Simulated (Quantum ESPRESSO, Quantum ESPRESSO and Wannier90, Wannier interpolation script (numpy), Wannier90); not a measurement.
**Berry curvature and Hall response of 1T FeS2 monolayer**

Wanted: a Wannier model of 1T FeS2 monolayer with spin–orbit coupling, checked against the run, and its Hall response.

Main program and level: Quantum ESPRESSO and Wannier90; PBE, plane waves, spinors with spin–orbit coupling; Wannier interpolation.

### Step 1. Set-up

The cell holds 3 atoms: 1 Fe and 2 S. Cell: a = 3.252 Å, b = 3.252 Å, c = 15.740 Å, α = 90.0°, β = 90.0°, γ = 120.0°. own sheet built from covalent radii, 13 A of vacuum; start for a relaxation. Vacuum lies along c.

 

### Step 2. Coarse relaxation

The built sheet is only a guess, so atoms and in-plane cell are relaxed first, cheaply: no spin–orbit coupling and a coarse mesh. The height of the cell is held.

Contents of relax.in:

```
&control
  calculation = 'vc-relax', prefix = 'w', outdir = './tmp', pseudo_dir = './pseudo', forc_conv_thr = 2e-03, etot_conv_thr = 1e-5, nstep = 45
/
&system
  ibrav = 0, nat = 3, ntyp = 2
  ecutwfc = 81
  occupations = 'smearing', smearing = 'fd', degauss = 0.003675
  nspin = 2
  starting_magnetization(1) = 0.375
/
&electrons
  conv_thr = 1e-09, mixing_beta = 0.4, electron_maxstep = 100
/
&ions
/
&cell
  cell_dofree = '2Dxy', press_conv_thr = 2.0
/
CELL_PARAMETERS angstrom
 3.2516400000 0.0000000000 0.0000000000
 -1.6258200000 2.8160030000 0.0000000000
 0.0000000000 0.0000000000 15.7400000000
ATOMIC_SPECIES
 Fe 1.0 Fe.upf
 S 1.0 S.upf
ATOMIC_POSITIONS crystal
 Fe 0.0000000000 0.0000000000 0.5000000000
 S 0.3333333300 0.6666666700 0.5868811900
 S 0.6666666700 0.3333333300 0.4131188100
K_POINTS automatic
 6 6 1 0 0 0
```

Launch:

```bash
$ OMP_NUM_THREADS=1 mpirun -n 4 pw.x -nk 4 -in relax.in > relax.out
```

The log of the run:

```text
[excerpt: banner, timings and solver notes left out]
Program PWSCF v.7.5 starts
     bravais-lattice index     =            0
     lattice parameter (alat)  =       6.1447  a.u.
     unit-cell volume          =     972.6059 (a.u.)^3
     number of atoms/cell      =            3
     number of atomic types    =            2
     number of electrons       =        28.00
     number of Kohn-Sham states=           18
[...]
General routines
     Parallel routines
=------------------------------------------------------------------------------=
   JOB DONE.
=------------------------------------------------------------------------------=
Note: The following floating-point exceptions are signalling: IEEE_DENORMAL
   JOB DONE.
=------------------------------------------------------------------------------=
Note: The following floating-point exceptions are signalling: IEEE_DENORMAL
[key lines of the parts left out:]
!    total energy              =    -294.89082857 Ry
total magnetization       =     1.83 Bohr mag/cell
the Fermi energy is    -0.2361 ev
convergence has been achieved in  17 iterations
```

It took 2.8 min on 4 MPI ranks of Intel Xeon Platinum 8488C (Sapphire Rapids), shared host.

Over 10 geometries the lattice constant goes from 3.252 to 3.195 Å and the thickness between the outer atoms from 2.74 to 2.67 Å; the total force ends at 0.0046 eV/Å.

### Step 3. Relaxation

A finer mesh and a tighter force limit carry the relaxation on; a new start also renews the basis for the changed cell.

Contents of relax.in:

```
&control
  calculation = 'vc-relax', prefix = 'w', outdir = './tmp', pseudo_dir = './pseudo', forc_conv_thr = 4e-04, etot_conv_thr = 1e-5, nstep = 45
/
&system
  ibrav = 0, nat = 3, ntyp = 2
  ecutwfc = 81
  occupations = 'smearing', smearing = 'fd', degauss = 0.003675
  nspin = 2
  starting_magnetization(1) = 0.375
/
&electrons
  conv_thr = 1e-09, mixing_beta = 0.4, electron_maxstep = 100
/
&ions
/
&cell
  cell_dofree = '2Dxy', press_conv_thr = 0.5
/
CELL_PARAMETERS angstrom
 3.1945591847 0.0000000000 0.0000000000
 -1.5972795923 2.7665694078 0.0000000000
 0.0000000000 0.0000000000 15.7400000000
ATOMIC_SPECIES
 Fe 1.0 Fe.upf
 S 1.0 S.upf
ATOMIC_POSITIONS crystal
 Fe 0.0000000000 -0.0000000000 0.5000000000
 S 0.3333333333 0.6666666667 0.5847051009
 S 0.6666666667 0.3333333333 0.4152948991
K_POINTS automatic
 8 8 1 0 0 0
```

The log of the run:

```text
[excerpt: banner, timings and solver notes left out]
[banner, memory and clock lines left out]
     bravais-lattice index     =            0
     lattice parameter (alat)  =       6.0368  a.u.
     unit-cell volume          =     938.7584 (a.u.)^3
     number of atoms/cell      =            3
     number of atomic types    =            2
     number of electrons       =        28.00
[...]
0.00000000   0.00000000  -0.00002041            0.00        0.00       -3.00
     XML data file, charge density, pseudopotentials, collected wavefunctions
                                        0.00s GPU  (    1799 calls)
Note: The following floating-point exceptions are signalling: IEEE_DENORMAL
                                        0.00s GPU  (    1799 calls)
Note: The following floating-point exceptions are signalling: IEEE_DENORMAL
[key lines of the parts left out:]
!    total energy              =    -294.89134730 Ry
total magnetization       =     1.81 Bohr mag/cell
the Fermi energy is    -0.1675 ev
convergence has been achieved in  18 iterations
```

The job ended after 2.6 min (4 MPI ranks).

Over 8 geometries the lattice constant goes from 3.195 to 3.187 Å and the thickness between the outer atoms from 2.67 to 2.67 Å; the total force ends at 0.0042 eV/Å.

### Step 4. Self-consistent run

Without spin–orbit coupling the anomalous Hall conductivity of a collinear magnet vanishes, so the run uses two-component states. It also sets the energy scale for the windows of the Wannier step. With the coupling on, the direction of the moments lowers the symmetry and decides which components may be finite.

Starting order: parallel moments, majority spin along (0.00, 0.00, 1.00).

Contents of scf.in:

```
&control
  calculation = 'scf', prefix = 'w', outdir = './tmp', pseudo_dir = './pseudo'
/
&system
  ibrav = 0, nat = 3, ntyp = 2
  ecutwfc = 77
  occupations = 'smearing', smearing = 'fd', degauss = 0.003675
  nbnd = 39
  noncolin = .true., lspinorb = .true.
  starting_magnetization(1) = 0.375, angle1(1) = 0.0000, angle2(1) = 0.0000
/
&electrons
  conv_thr = 1e-09, mixing_beta = 0.4, mixing_mode = 'plain', electron_maxstep = 100
/
CELL_PARAMETERS angstrom
 3.18667566 0.00000000 0.00000000
 -1.59333783 2.75974207 0.00000000
 0.00000000 0.00000000 15.74000000
ATOMIC_SPECIES
 Fe 1.0 Fe.upf
 S 1.0 S.upf
ATOMIC_POSITIONS crystal
 Fe 0.00000000 -0.00000000 0.50000000
 S 0.33333333 0.66666667 0.58487405
 S 0.66666667 0.33333333 0.41512595
K_POINTS automatic
 8 8 1 0 0 0
```

Launch:

```bash
$ OMP_NUM_THREADS=1 mpirun -n 4 pw.x -nk 4 -in scf.in > scf.out
```

The log of the run:

```text
[excerpt: banner, timings and solver notes left out]
[banner, memory and clock lines left out]
     bravais-lattice index     =            0
     lattice parameter (alat)  =       6.0219  a.u.
     unit-cell volume          =     934.1308 (a.u.)^3
     number of atoms/cell      =            3
     number of atomic types    =            2
     number of electrons       =        28.00
     number of Kohn-Sham states=           39
     kinetic-energy cutoff     =      77.0000  Ry
     charge density cutoff     =     308.0000  Ry
     scf convergence threshold =      1.0E-09
     mixing beta               =       0.4000
     number of iterations used =            8  plain     mixing
     Exchange-correlation= PBE
                           (   1   4   3   4   0   0   0)
     Noncollinear calculation with spin-orbit
     celldm(1)=   6.021944  celldm(2)=   0.000000  celldm(3)=   0.000000
     celldm(4)=   0.000000  celldm(5)=   0.000000  celldm(6)=   0.000000
     crystal axes: (cart. coord. in units of alat)
               a(1) = (   1.000000   0.000000   0.000000 )
               a(2) = (  -0.500000   0.866025   0.000000 )
               a(3) = (   0.000000   0.000000   4.939317 )
     reciprocal axes: (cart. coord. in units 2 pi/alat)
               b(1) = (  1.000000  0.577350 -0.000000 )
               b(2) = (  0.000000  1.154701  0.000000 )
               b(3) = (  0.000000 -0.000000  0.202457 )
     PseudoPot. # 1 for Fe read from file:
     ./pseudo/Fe.upf
     Pseudo is Norm-conserving + core correction, Zval = 16.0
     Generated using ONCVPSP code by D. R. Hamann
     PseudoPot. # 2 for S  read from file:
     ./pseudo/S.upf
     Pseudo is Norm-conserving + core correction, Zval =  6.0
     Generated using ONCVPSP code by D. R. Hamann
     atomic species   valence    mass     pseudopotential
     Fe               16.00     1.00000     Fe( 1.00)
     S                 6.00     1.00000     S ( 1.00)
     12 Sym. Ops., with inversion, found
   Cartesian axes
     site n.     atom                  positions (alat units)
         1        Fe     tau(   1) = (   0.0000000   0.0000000   2.4696583  )
         2        S      tau(   2) = (  -0.0000000   0.5773503   2.8888781  )
         3        S      tau(   3) = (   0.5000000   0.2886751   2.0504385  )
     number of k points=    10  Fermi-Dirac smearing, width (Ry)=  0.0037
                       cart. coord. in units 2pi/alat
        k(    1) = (   0.0000000   0.0000000   0.0000000), wk =   0.0156250
[... cut ...]
    -2.0572  -1.9590  -1.8258  -1.1967  -0.2134   0.1883   1.3782   1.5709
     2.2128   2.2233   5.2834   5.5447   6.2304   6.2642   7.1288
          k = 0.1250 0.2165 0.0000 ( 10679 PWs)   bands (ev):
   -88.7345 -86.9589 -55.6479 -55.0080 -54.4260 -53.1370 -52.8324 -52.4574
   -14.5381 -14.4690 -13.1789 -13.1132  -5.4123  -5.2360  -5.0655  -4.6330
    -4.3620  -3.6385  -3.5559  -3.3332  -2.8723  -2.3312  -2.3053  -1.4367
    -1.3794  -1.0335  -0.7408  -0.6745   0.2558   0.3555   0.9852   1.1204
     1.6452   1.7494   5.5093   5.5571   5.8100   5.8662   7.0432
          k = 0.1250 0.3608 0.0000 ( 10644 PWs)   bands (ev):
   -88.7337 -86.9581 -55.6529 -55.0080 -54.4320 -53.1419 -52.8314 -52.4641
   -13.7862 -13.7184 -12.8532 -12.7748  -5.7235  -5.3157  -5.1179  -4.8381
    -4.6557  -4.1897  -4.1824  -3.5928  -3.5136  -2.8255  -2.4102  -2.2188
    -1.9176  -1.4462  -1.0706  -0.6538   0.1204   0.2842   0.6154   1.2765
     1.3234   1.9837   6.1614   6.2903   6.6614   6.7201   7.3327
          k = 0.1250 0.5052 0.0000 ( 10648 PWs)   bands (ev):
   -88.7333 -86.9576 -55.6565 -55.0080 -54.4364 -53.1455 -52.8308 -52.4690
   -13.0157 -12.9458 -12.6835 -12.5976  -6.5584  -6.2937  -5.5178  -5.3461
    -4.4042  -4.2352  -3.7856  -3.6498  -3.3758  -2.9798  -2.8964  -2.5901
    -2.1630  -1.9826  -1.5142  -0.6416  -0.1246   0.1905   0.8674   1.3441
     1.5842   2.1311   5.8257   6.0357   6.9598   7.0723   7.8268
          k = 0.2500 0.4330 0.0000 ( 10658 PWs)   bands (ev):
   -88.7333 -86.9576 -55.6565 -55.0080 -54.4364 -53.1454 -52.8307 -52.4691
   -13.0937 -13.0247 -12.6278 -12.5406  -5.8331  -5.7535  -5.5736  -5.4190
    -4.5874  -4.2540  -4.0965  -4.0557  -3.6523  -3.5530  -2.9856  -2.5513
    -2.1016  -1.8999  -1.2823  -0.3303  -0.0288   0.1643   0.2544   1.0494
     1.2818   2.0385   6.6724   6.6785   6.8298   6.8923   8.2529
          k = 0.2500 0.5774 0.0000 ( 10628 PWs)   bands (ev):
   -88.7330 -86.9574 -55.6579 -55.0079 -54.4382 -53.1468 -52.8304 -52.4711
   -12.6709 -12.6089 -12.5988 -12.5205  -6.1884  -5.9361  -5.6029  -5.3281
    -5.0714  -4.7503  -4.0756  -3.7974  -3.7625  -3.4243  -3.1721  -3.0183
    -2.2215  -1.7327  -1.5606  -0.3620   0.0443   0.1372   0.4800   0.9822
     1.2336   1.7554   6.3181   6.5762   7.5619   7.6807   7.6921
     the Fermi energy is    -0.1683 ev
!    total energy              =    -294.85402929 Ry
     estimated scf accuracy    <          7.5E-10 Ry
     smearing contrib. (-TS)   =      -0.00106877 Ry
     internal energy E=F+TS    =    -294.85296052 Ry
     The total energy is F=E-TS. E is the sum of the following terms:
     one-electron contribution =   -1100.33424905 Ry
     hartree contribution      =     551.74961088 Ry
     xc contribution           =     -48.15160309 Ry
     ewald contribution        =     301.88328073 Ry
     total magnetization       =     0.00    -0.00     1.81 Bohr mag/cell
     absolute magnetization    =     1.88 Bohr mag/cell
     convergence has been achieved in  15 iterations
     XML data file, charge density, pseudopotentials, collected wavefunctions
                                        0.00s GPU  (     214 calls)
                                        0.00s GPU  (     214 calls)
```

The job ended after 66 s (4 MPI ranks).

Read from the output:

```
Fermi energy           : -0.1683 eV
magnetization          : 0, 0, 1.81 μB
absolute magnetization : 1.88 μB
```

Spin moment in the sphere by atom:

| atom | x (μB) | y (μB) | z (μB) | size |
| --- | --- | --- | --- | --- |
| Fe1 | 0.00 | 0.00 | 1.65 | 1.65 |
| S2 | 0.00 | 0.00 | 0.03 | 0.03 |
| S3 | 0.00 | 0.00 | 0.03 | 0.03 |

The run ends ferromagnetic, in the typed pattern.

### Step 5. States along a path

A path that lies mostly off the mesh serves as the test of the interpolation.

Contents of bands.in:

```
&control
  calculation = 'bands', prefix = 'w', outdir = './tmp', pseudo_dir = './pseudo', verbosity = 'low'
/
&system
  ibrav = 0, nat = 3, ntyp = 2
  ecutwfc = 77
  occupations = 'smearing', smearing = 'fd', degauss = 0.003675
  nbnd = 39
  noncolin = .true., lspinorb = .true.
  starting_magnetization(1) = 0.375, angle1(1) = 0.0000, angle2(1) = 0.0000
/
&electrons
  conv_thr = 1e-09, mixing_beta = 0.4, mixing_mode = 'plain', electron_maxstep = 100, diago_full_acc = .true.
/
CELL_PARAMETERS angstrom
 3.18667566 0.00000000 0.00000000
 -1.59333783 2.75974207 0.00000000
 0.00000000 0.00000000 15.74000000
ATOMIC_SPECIES
 Fe 1.0 Fe.upf
 S 1.0 S.upf
ATOMIC_POSITIONS crystal
 Fe 0.00000000 -0.00000000 0.50000000
 S 0.33333333 0.66666667 0.58487405
 S 0.66666667 0.33333333 0.41512595
K_POINTS crystal_b
4
 0.00000000 0.00000000 0.00000000 10
 0.50000000 -0.00000000 0.00000000 10
 0.33333333 0.33333333 0.00000000 10
 0.00000000 0.00000000 0.00000000 10
```

Launch:

```bash
$ OMP_NUM_THREADS=1 mpirun -n 4 pw.x -nk 4 -in bands.in > bands.out
```

The log of the run:

```text
[excerpt: banner, timings and solver notes left out]
[banner, memory and clock lines left out]
     bravais-lattice index     =            0
     lattice parameter (alat)  =       6.0219  a.u.
     unit-cell volume          =     934.1308 (a.u.)^3
     number of atoms/cell      =            3
     number of atomic types    =            2
     number of electrons       =        28.00
     number of Kohn-Sham states=           39
     kinetic-energy cutoff     =      77.0000  Ry
     charge density cutoff     =     308.0000  Ry
     Exchange-correlation= PBE
[...]
2.4171   2.5638   4.6687   4.7193   5.1170   5.1370   6.2062
          k = 0.0000 0.0000 0.0000 ( 10745 PWs)   bands (ev):
   -88.7354 -86.9599 -55.6425 -55.0082 -54.4193 -53.1316 -52.8336 -52.4499
   -15.1966 -15.1256 -13.5231 -13.4685  -6.0586  -5.7163  -4.5240  -4.4902
    -3.5876  -3.5872  -2.7760  -2.7578  -1.9911  -1.9748  -1.9198  -1.0695
    -1.0688  -0.3349  -0.0395   0.0450   0.0488   0.1330   1.9474   1.9812
     2.6177   2.6337   4.5984   4.6488   5.0574   5.0748   6.1326
     XML data file, pseudopotentials, collected wavefunctions
                                        0.00s GPU  (     656 calls)
                                        0.00s GPU  (     656 calls)
```

Wall time 1.8 min (4 MPI ranks); 7.2 min of CPU time.

### Step 6. States on the Wannier mesh

This interface needs every point of a uniform mesh, without symmetry, and many empty states for the outer window.

Contents of nscf.in:

```
&control
  calculation = 'nscf', prefix = 'w', outdir = './tmp', pseudo_dir = './pseudo', verbosity = 'low'
/
&system
  ibrav = 0, nat = 3, ntyp = 2
  ecutwfc = 77
  occupations = 'smearing', smearing = 'fd', degauss = 0.003675
  nbnd = 102
  noncolin = .true., lspinorb = .true.
  starting_magnetization(1) = 0.375, angle1(1) = 0.0000, angle2(1) = 0.0000
  nosym = .true., noinv = .true.
/
&electrons
  conv_thr = 1e-09, mixing_beta = 0.4, mixing_mode = 'plain', electron_maxstep = 100, diago_full_acc = .true.
/
CELL_PARAMETERS angstrom
 3.18667566 0.00000000 0.00000000
 -1.59333783 2.75974207 0.00000000
 0.00000000 0.00000000 15.74000000
ATOMIC_SPECIES
 Fe 1.0 Fe.upf
 S 1.0 S.upf
ATOMIC_POSITIONS crystal
 Fe 0.00000000 -0.00000000 0.50000000
 S 0.33333333 0.66666667 0.58487405
 S 0.66666667 0.33333333 0.41512595
K_POINTS crystal
25
 0.0000000000 0.0000000000 0.0000000000 0.04000000
 0.0000000000 0.2000000000 0.0000000000 0.04000000
 0.0000000000 0.4000000000 0.0000000000 0.04000000
 ... (the rest of the uniform mesh)
```

Launch:

```bash
$ OMP_NUM_THREADS=1 mpirun -n 4 pw.x -nk 4 -in nscf.in > nscf.out
```

The log of the run:

```text
[excerpt: banner, timings and solver notes left out]
[banner, memory and clock lines left out]
     bravais-lattice index     =            0
     lattice parameter (alat)  =       6.0219  a.u.
     unit-cell volume          =     934.1308 (a.u.)^3
     number of atoms/cell      =            3
     number of atomic types    =            2
     number of electrons       =        28.00
     number of Kohn-Sham states=          102
     kinetic-energy cutoff     =      77.0000  Ry
     charge density cutoff     =     308.0000  Ry
[...]
15.3517  15.3937  15.4037  15.4392  15.7001  15.7532  15.9917  16.0351
    16.1683  16.2180  16.4898  16.5440  17.1046  17.1300  17.3780  17.4685
    18.5576  18.5879  18.7060  18.7474  20.0007  20.0833  20.1818  20.2019
    20.2596  20.2693  20.3489  20.4330  21.6936  21.8830  21.9995  22.0791
    22.2124  22.2678  23.4373  23.5650  23.6824  23.7654
     the Fermi energy is    -0.1492 ev
     (compare with:    -0.1683 eV, computed in scf)
     XML data file, pseudopotentials, collected wavefunctions
                                        0.00s GPU  (     504 calls)
                                        0.00s GPU  (     504 calls)
```

Elapsed: 5.1 min, on 4 MPI ranks; 20 min of CPU time.

### Step 7. Overlaps, projections and spin matrices

Overlaps between neighbouring points give spreads and the position operator; the spin matrices serve the spin current.

Contents of pw2wan.in:

```
&inputpp
  outdir = './tmp', prefix = 'w', seedname = 'w'
  write_mmn = .true., write_amn = .true., write_spn = .true., spn_formatted = .true.
/
```

Launch:

```bash
$ OMP_NUM_THREADS=1 mpirun -n 4 pw2wannier90.x -in pw2wan.in > pw2wannier90.out
```

The log of the run:

```text
[excerpt: banner, timings and solver notes left out]
[banner, memory and clock lines left out]
     Reading nscf_save data
     ./tmp/w.save/
     IMPORTANT: XC functional enforced from input :
     Exchange-correlation= PBE
                           (   1   4   3   4   0   0   0)
     Any further DFT definition will be discarded
     Please, verify this is what you really want
     Reading collected, re-writing distributed wavefunctions
      Spin CASE ( non-collinear )
  Wannier mode is: standalone
  -----------------
  *** Reading nnkp
  -----------------
[...]
0.000000    0.000000    2.469658  2  1  1    1.000000
[... cut ...]
  *** Compute  A projections
  Number of local k points =       25
  AMN calculated
  ---------------
  *** Compute  M
  ---------------
  Number of local k points =       25
  MMN calculated
  ------------------
  *** Compute  Spin
  ------------------
  Number of local k points =       25
  SPIN calculated
  *** Orbital terms are not computed
  *** SHC terms are not computed
  ----------------
  *** Write bands
  ----------------
  *** Plot info is not printed
  *** Parity info is not printed
  ------------
  *** Stop pp
  ------------
     Internal routines:
     Internal routines:
```

The job ended after 34 s (4 MPI ranks).

(Continued in part 2 of 3.)

[Logs and program files are shortened in this print: banners, set-up blocks, solver, clock and traceback lines can be left out without a mark of their own.]

[Logs are printed without paths, hosts, clocks, repeated set-up lines and the standing remarks that a program may print on its own settings, such as how far it seeks lower states.]

[Hosts, paths, dates, database ids (printed as entryN), source tags and the programs' standing remarks are cut or masked in the printed files.]

[Where a cell is said to come from a database of computed structures, the database is the Materials Project.]

[Lattice constants of own cells that a recipe calls measured were typed without a cited source.]
